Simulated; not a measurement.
# C(111) with F on 75 % of the top atoms and H on the rest: bands and core levels, part 2 of 2

Wanted: the XPS lines and the band structure of C(111) with F on 75 % of the top atoms and H on the rest.

DFT, PBE, plane-wave PAW, scalar-relativistic; PAW set soft_1.

So far, gap on the k-mesh (eV): step 2 (relaxing the atoms) 2.71.

**3. Layer-resolved bands, DOS and potential (continued)**

Sums over each group's atoms; left-over states aren't shared out by site. Site centres, by row:

```csv
group,element,shell,occupied states,centre of occupied part (eV),centre up to the window's top (eV)
adsorbate,F,2s,5.562,-22.33,-21.22
adsorbate,F,2p,16.18,-5.057,-4.5
adsorbate,H,1s,0.7573,-6.662,-2.445
layer 1,C,2s,3.743,-13.96,-10.68
layer 1,C,2p,11.41,-8.134,-5.167
layer 2,C,2s,3.775,-13.19,-11.06
layer 2,C,2p,12.23,-7.079,-5.637
layer 3,C,2s,3.766,-13.35,-10.02
layer 3,C,2p,12.18,-7.245,-5.289
middle,C,2s,3.759,-13.36,-10.28
middle,C,2p,12.19,-7.242,-5.339
other layers,C,2s,7.64,-13.26,-9.672
other layers,C,2p,24.73,-6.944,-4.976
other layers,H,1s,3.409,-7.35,-2.564
```

Shapes are the site's partial DOS without matrix elements, which overweights lines from ligand s bands. Emission peaks, by row, the first 40 of 42 rows:

```csv
line,energy (eV),height (%)
F K,-10.24,10.18
F K,-7.936,46.51
F K,-6.486,53.05
F K,-3.586,100
"F K, E along x",-3.586,145.7
"F K, E along y",-3.586,145.7
"F K, E along z",-24.59,7.198
"F K, E along z",-10.29,23.35
"F K, E along z",-7.986,110.8
"F K, E along z",-6.636,87.08
"F K, E along z",-2.086,10.53
C K,-15.74,18.45
C K,-14.64,21.38
C K,-10.99,44.67
C K,-10.34,44.27
C K,-7.786,73.03
C K,-5.136,100
C K,-3.236,86.19
"C K, E along x",-15.74,19.6
"C K, E along x",-14.64,24.06
"C K, E along x",-11.04,43.12
"C K, E along x",-10.29,39.35
"C K, E along x",-7.536,67.47
"C K, E along x",-6.286,92.42
"C K, E along x",-5.086,103.6
"C K, E along x",-2.386,75.04
"C K, E along y",-15.74,19.6
"C K, E along y",-14.64,24.06
"C K, E along y",-11.04,43.12
"C K, E along y",-10.29,39.35
"C K, E along y",-7.536,67.47
"C K, E along y",-6.286,92.42
"C K, E along y",-5.086,103.6
"C K, E along y",-2.386,75.04
"C K, E along z",-15.74,16.16
"C K, E along z",-10.44,55.01
"C K, E along z",-7.886,88.59
"C K, E along z",-6.586,97.65
"C K, E along z",-5.786,100.5
"C K, E along z",-4.386,103.4
```

Recipe: projected DOS times atomic cross section and asymmetry factor (unpolarised light, 54.7° from the beam), occupied states only, Fermi edge at 77 K, a Lorentzian width of 0.1 eV growing by 0.03 eV per eV of binding energy, and a resolution of 0.1 eV. Each atom is damped by exp[−depth/(λ cos θ)], θ = 0° from the normal, λ from the universal curve. Curves are cut 10 eV under the photon energy, above any shell that the free atom's threshold puts out of reach, or at the lower edge of the window: 11.2 eV at 21.2 eV, 27 eV at 60 eV, 27 eV at 1253.6 eV, 27 eV at 1486.7 eV and 27 eV at 8047.8 eV. Matrix elements of the solid and inelastic losses aren't modelled, nor non-dipole terms, which matter above 3 keV.

How the area divides among the shells (%):

```csv
shell,21.2 eV,60 eV,1253.6 eV,1486.7 eV,8047.8 eV
F 2s,0.0,5.5,45.4,47.2,59.3
F 2p,20.7,50.7,14.2,12.5,3.0
H 1s,2.7,0.4,0.1,0.1,0.0
C 2s,1.9,11.5,36.0,36.6,37.0
C 2p,74.6,31.9,4.3,3.7,0.7
```

Regions along c: top from 11.8 to 18.1 Å, middle from 9.2 to 11.8 Å, bottom from 3.0 to 9.2 Å.

States with weight above 0.08 nearest the zero at K of the zone, within the window kept, -6.6 to 7.2 eV (levels that the program groups as degenerate share a row):

```csv
E (eV),"weight, total","weight, top","weight, middle","weight, bottom"
-5.43,0.35,0.06,0.16,0.13
-5.23,0.52,0.06,0.26,0.20
-5.08,0.96,0.05,0.13,0.77
-4.99,0.11,0.01,0.06,0.04
-4.09,0.24,0.19,0.04,0.02
-4.02,0.09,0.07,0.01,0.01
-4.00,0.16,0.10,0.06,0.01
-3.52,0.50,0.45,0.03,0.02
-3.07,0.55,0.45,0.09,0.01
-2.90,0.09,0.07,0.01,0.00
```

States with weight above 0.08 nearest the zero at Γ of the zone, within the window kept, -6.6 to 7.2 eV (levels that the program groups as degenerate share a row):

```csv
E (eV),"weight, total","weight, top","weight, middle","weight, bottom"
-4.22,0.42,0.41,0.00,0.00
-3.48,0.39,0.38,0.01,0.00
-3.29,0.27,0.26,0.01,0.00
-3.10,0.12,0.04,0.04,0.05
-2.49,0.56,0.41,0.12,0.02
-1.98,1.84,0.20,1.11,0.53
-1.78,0.86,0.22,0.35,0.30
-0.92,1.90,0.74,0.18,0.97
0.00,1.94,0.80,0.70,0.44
2.71,1.00,0.02,0.04,0.86
```

States with weight above 0.08 nearest the zero at M of the zone, within the window kept, -6.6 to 7.2 eV (levels that the program groups as degenerate share a row):

```csv
E (eV),"weight, total","weight, top","weight, middle","weight, bottom"
-4.88,0.16,0.12,0.01,0.03
-4.79,0.66,0.29,0.12,0.24
-4.60,0.33,0.17,0.06,0.10
-4.22,0.53,0.25,0.09,0.19
-3.48,0.33,0.05,0.12,0.16
-3.48,0.54,0.07,0.20,0.27
-3.29,0.58,0.20,0.23,0.15
-3.10,0.29,0.12,0.12,0.06
-2.49,0.48,0.34,0.11,0.04
-2.02,0.33,0.29,0.04,0.01
```

The largest force component on a free atom is 0.012 eV/Å, so the atoms are at rest for these settings too.

**4. Z+1 stand-in on atom 8**

System of this step: H5C23NF3. The cell holds 32 atoms: 3 F, 5 H, 23 C and 1 N. Cell: a = 5.044 Å, b = 5.044 Å, c = 21.024 Å, α = 90.0°, β = 90.0°, γ = 60.0°. It derives from C. Regions: ad, 4 atoms (3 F and 1 H); L1, 4 atoms (3 C and 1 N); L2, 4 atoms (4 C); L3, 4 atoms (4 C); mid, 4 atoms (4 C); rest, 12 atoms (8 C and 4 H). Vacuum lies along c.

An atom with a screened core hole acts much like the next element, so total energies with that element on different sites give core-level shifts.

File input.yaml:

```yaml
crystal:
  lattice:
    - [5.044499777, 0.0, 0.0]
    - [2.5222498885, 4.3686649563, 0.0]
    - [0.0, 0.0, 21.0236689229]
  atoms:
    - { symbol: F, position: [-0.000112487, -0.000112487, 0.6715937728] }
    - { symbol: F, position: [0.5002249739, -0.000112487, 0.6715937728] }
    - { symbol: F, position: [-0.000112487, 0.5002249739, 0.6715937728] }
    - { symbol: H, position: [0.5, 0.5, 0.6584328733] }
    - { symbol: C, position: [0.0002943563, 0.0002943563, 0.605723401] }
    - { symbol: C, position: [0.4994112875, 0.0002943563, 0.605723401] }
    - { symbol: C, position: [0.0002943563, 0.4994112875, 0.605723401] }
    - { symbol: "N", position: [0.5, 0.5, 0.6062823407] }
    - { symbol: C, position: [0.8320595354, 0.3339702323, 0.5821729604] }
    - { symbol: C, position: [0.3339702323, 0.3339702323, 0.5821729604] }
    - { symbol: C, position: [0.8333333333, 0.8333333333, 0.5820850898] }
    - { symbol: C, position: [0.3339702323, 0.8320595354, 0.5821729604] }
    - { symbol: C, position: [0.8336977959, 0.3331511021, 0.5083107811] }
    - { symbol: C, position: [0.3331511021, 0.3331511021, 0.5083107811] }
    - { symbol: C, position: [0.8333333333, 0.8333333333, 0.5082045691] }
    - { symbol: C, position: [0.3331511021, 0.8336977959, 0.5083107811] }
    - { symbol: C, position: [0.1666666667, 0.1666666667, 0.4837213584] }
    - { symbol: C, position: [0.666596273, 0.1668074541, 0.4837897816] }
    - { symbol: C, position: [0.1668074541, 0.666596273, 0.4837897816] }
    - { symbol: C, position: [0.666596273, 0.666596273, 0.4837897816] }
    - { symbol: C, position: [0.1666666667, 0.1666666667, 0.410244859] }
    - { symbol: C, position: [0.6666666667, 0.1666666667, 0.410244859] }
    - { symbol: C, position: [0.1666666667, 0.6666666667, 0.410244859] }
    - { symbol: C, position: [0.6666666667, 0.6666666667, 0.410244859] }
    - { symbol: C, position: [0.0, 0.0, 0.385755694] }
    - { symbol: C, position: [0.5, 0.0, 0.385755694] }
    - { symbol: C, position: [0.0, 0.5, 0.385755694] }
    - { symbol: C, position: [0.5, 0.5, 0.385755694] }
    - { symbol: H, position: [0.0, 0.0, 0.332958059] }
    - { symbol: H, position: [0.5, 0.0, 0.332958059] }
    - { symbol: H, position: [0.0, 0.5, 0.332958059] }
    - { symbol: H, position: [0.5, 0.5, 0.332958059] }
kpoints:
  mp_grid: { grid: [6, 6, 1] }
scf:
  occupations: { method: fermi_dirac, width: 0.02 }
  n_extra_bands: 25
hamiltonian:
  xc: pbe
  pseudopotentials: { kind: paw, paw: { folder: soft_1 } }
output:
  forces: true
  write_potential: true
  volumetric_format: []
efield:
  axis: 3
  dipole_correction: true
```

On the command line:

```console
$ dft run input.yaml --threads 4 --pin off --max-ram 11264MiB --backend cpu --events-out ev --progress --plain --runs-dir out
```

It took 56 s on 4 threads of Intel Xeon at 2.50GHz (Skylake/Cascade Lake), shared host; peak memory 1.2 GiB; 1.8 min of CPU time.

This run has no spin polarisation although its electron count is odd.

This step gave:

| Quantity | Value |
| --- | --- |
| free energy | -8651.9457 eV |
| energy at zero smearing | -8651.9411 eV |
| smearing term TS | 0.009216 eV |
| Fermi energy | 4.486 eV |

**5. Z+1 stand-in on atom 9**

System of this step: H5C23NF3. The cell holds 32 atoms: 3 F, 5 H, 23 C and 1 N. Cell: a = 5.044 Å, b = 5.044 Å, c = 21.024 Å, α = 90.0°, β = 90.0°, γ = 60.0°. It derives from C. Regions: ad, 4 atoms (3 F and 1 H); L1, 4 atoms (4 C); L2, 4 atoms (1 N and 3 C); L3, 4 atoms (4 C); mid, 4 atoms (4 C); rest, 12 atoms (8 C and 4 H). Vacuum lies along c.

The same swap on atom 9.

input.yaml, as its differences from that of step 4:

```diff
@@ -13,4 +13,4 @@
     - { symbol: C, position: [0.0002943563, 0.4994112875, 0.605723401] }
-    - { symbol: "N", position: [0.5, 0.5, 0.6062823407] }
-    - { symbol: C, position: [0.8320595354, 0.3339702323, 0.5821729604] }
+    - { symbol: C, position: [0.5, 0.5, 0.6062823407] }
+    - { symbol: "N", position: [0.8320595354, 0.3339702323, 0.5821729604] }
     - { symbol: C, position: [0.3339702323, 0.3339702323, 0.5821729604] }
```

Run time: 77 s. Hardware: 4 threads; peak memory 1.3 GiB.

Numbers from this step:

| Property | Result |
| --- | --- |
| free energy | -8651.6345 eV |
| energy at zero smearing | -8651.6311 eV |
| smearing term TS | 0.006876 eV |
| Fermi energy | 4.476 eV |
| symmetry operations | 2 |

**6. Z+1 stand-in on atom 17**

System of this step: H5C23NF3. The cell holds 32 atoms: 3 F, 5 H, 23 C and 1 N. Cell: a = 5.044 Å, b = 5.044 Å, c = 21.024 Å, α = 90.0°, β = 90.0°, γ = 60.0°. It derives from C. Regions: ad, 4 atoms (3 F and 1 H); L1, 4 atoms (4 C); L2, 4 atoms (4 C); L3, 4 atoms (4 C); mid, 4 atoms (1 N and 3 C); rest, 12 atoms (8 C and 4 H). Vacuum lies along c.

The same swap on atom 17.

input.yaml, as its differences from that of step 5:

```diff
@@ -14,3 +14,3 @@
     - { symbol: C, position: [0.5, 0.5, 0.6062823407] }
-    - { symbol: "N", position: [0.8320595354, 0.3339702323, 0.5821729604] }
+    - { symbol: C, position: [0.8320595354, 0.3339702323, 0.5821729604] }
     - { symbol: C, position: [0.3339702323, 0.3339702323, 0.5821729604] }
@@ -22,3 +22,3 @@
     - { symbol: C, position: [0.3331511021, 0.8336977959, 0.5083107811] }
-    - { symbol: C, position: [0.1666666667, 0.1666666667, 0.4837213584] }
+    - { symbol: "N", position: [0.1666666667, 0.1666666667, 0.4837213584] }
     - { symbol: C, position: [0.666596273, 0.1668074541, 0.4837897816] }
```

Wall time 48 s (4 threads); peak memory 1.2 GiB; 1.7 min of CPU time.

Numbers from this step:

```
free energy             : -8651.7167 eV
energy at zero smearing : -8651.7140 eV
smearing term TS        : 0.005243 eV
Fermi energy            : 4.208 eV
symmetry operations     : 6
```

**7. Shifts from the Z+1 runs**

An atom with a screened core hole acts like the next element, so the difference of two such total energies is the shift between the two sites; positive is more bound. Shifts count from the last listed atom of each element.

```csv
atom,region,replaced by,shell meant,free energy (eV),shift (eV)
C8,layer 1,N,1s,-8651.946,-0.23
C9,layer 2,N,1s,-8651.635,+0.08
C17,middle,N,1s,-8651.717,+0.00
```

The stand-in's nearest image is 5.0 Å away. The method gives no absolute levels and the same shift for every shell of an atom.

**8. Results**

| Quantity | Value |
| --- | --- |
| ionisation potential | 7.21 eV (upper face; lower face 3.51 eV) |
| electron affinity (Kohn–Sham) | 4.49 eV (slab's lowest empty level against the upper vacuum) |
| C core shifts among the listed atoms, from the last listed one | -0.23 to +0.08 eV |

In words: The valence top of C(111) with F on 75 % of the top atoms and H on the rest lies 7.21 eV (upper face; lower face 3.51 eV) below the vacuum and the lowest empty level 4.49 eV below the vacuum of the upper face. That empty level sits on the lower face (87 % of its weight), so it is a surface level and no edge of the bulk's conduction band; it lies 0.80 eV below the vacuum of that face. Only the strongest levels a point were stored, too few to count surface states. The upper face's value lies 3.69 eV above that of the hydrogen-covered lower face; the difference is the dipole step of the groups. Core shifts by the Z+1 route: C -0.23 to +0.08 eV. Among the sites run, the most bound C 1s level is that of C9 (layer 2), bonded to 4 C; the least bound, 0.31 eV shallower, that of C8 (layer 1), bonded to 3 C and 1 H. With the next element in place the extra electron enters the lowest empty band of the cell, and its attraction to the stand-in enters the order. At 21.2 eV the valence spectrum has its highest listed peaks within 10.8 eV at 3.1 eV (C 2p), 3.5 eV (C 2p), 4.2 eV (C 2p), 5.2 eV (C 2p) and 5.8 eV (C 2p). At 1486.7 eV the valence spectrum has its highest listed peaks within 26.6 eV at 8.1 eV (mixed, F 2s leading), 10.2 eV (C 2s), 14.6 eV (C 2s), 15.7 eV (C 2s) and 24.5 eV (F 2s). The shell named is the one with most of the intensity, cross sections included, not always the one with most states there. In the main run, from 1486.7 eV towards hard X-rays the F 2s share grows by 12 points, as its cross section falls more slowly with photon energy than those of the shells it gains on. The slab's own atoms span 4.6 Å, so bulk bands appear as a few quantum-well levels, and states of the two faces can mix. The program warns of density or levels in the vacuum in some of these runs, so vacuum levels and energy differences can be a little off. The affinity uses the Kohn–Sham gap, which is too small, so the true affinity is lower and the true ionisation potential usually higher.

[Logs are printed without paths, hosts, clocks, repeated set-up lines and the standing remarks that a program may print on its own settings, such as how far it seeks lower states.]

[Hosts, paths, dates, database ids (printed as entryN), source tags and the programs' standing remarks are cut or masked in the printed files.]

[Maps of the electrostatic potential energy from the program leave out the sawtooth potential of an applied field or a dipole correction, so their vacuum need not be flat; work functions include it.]
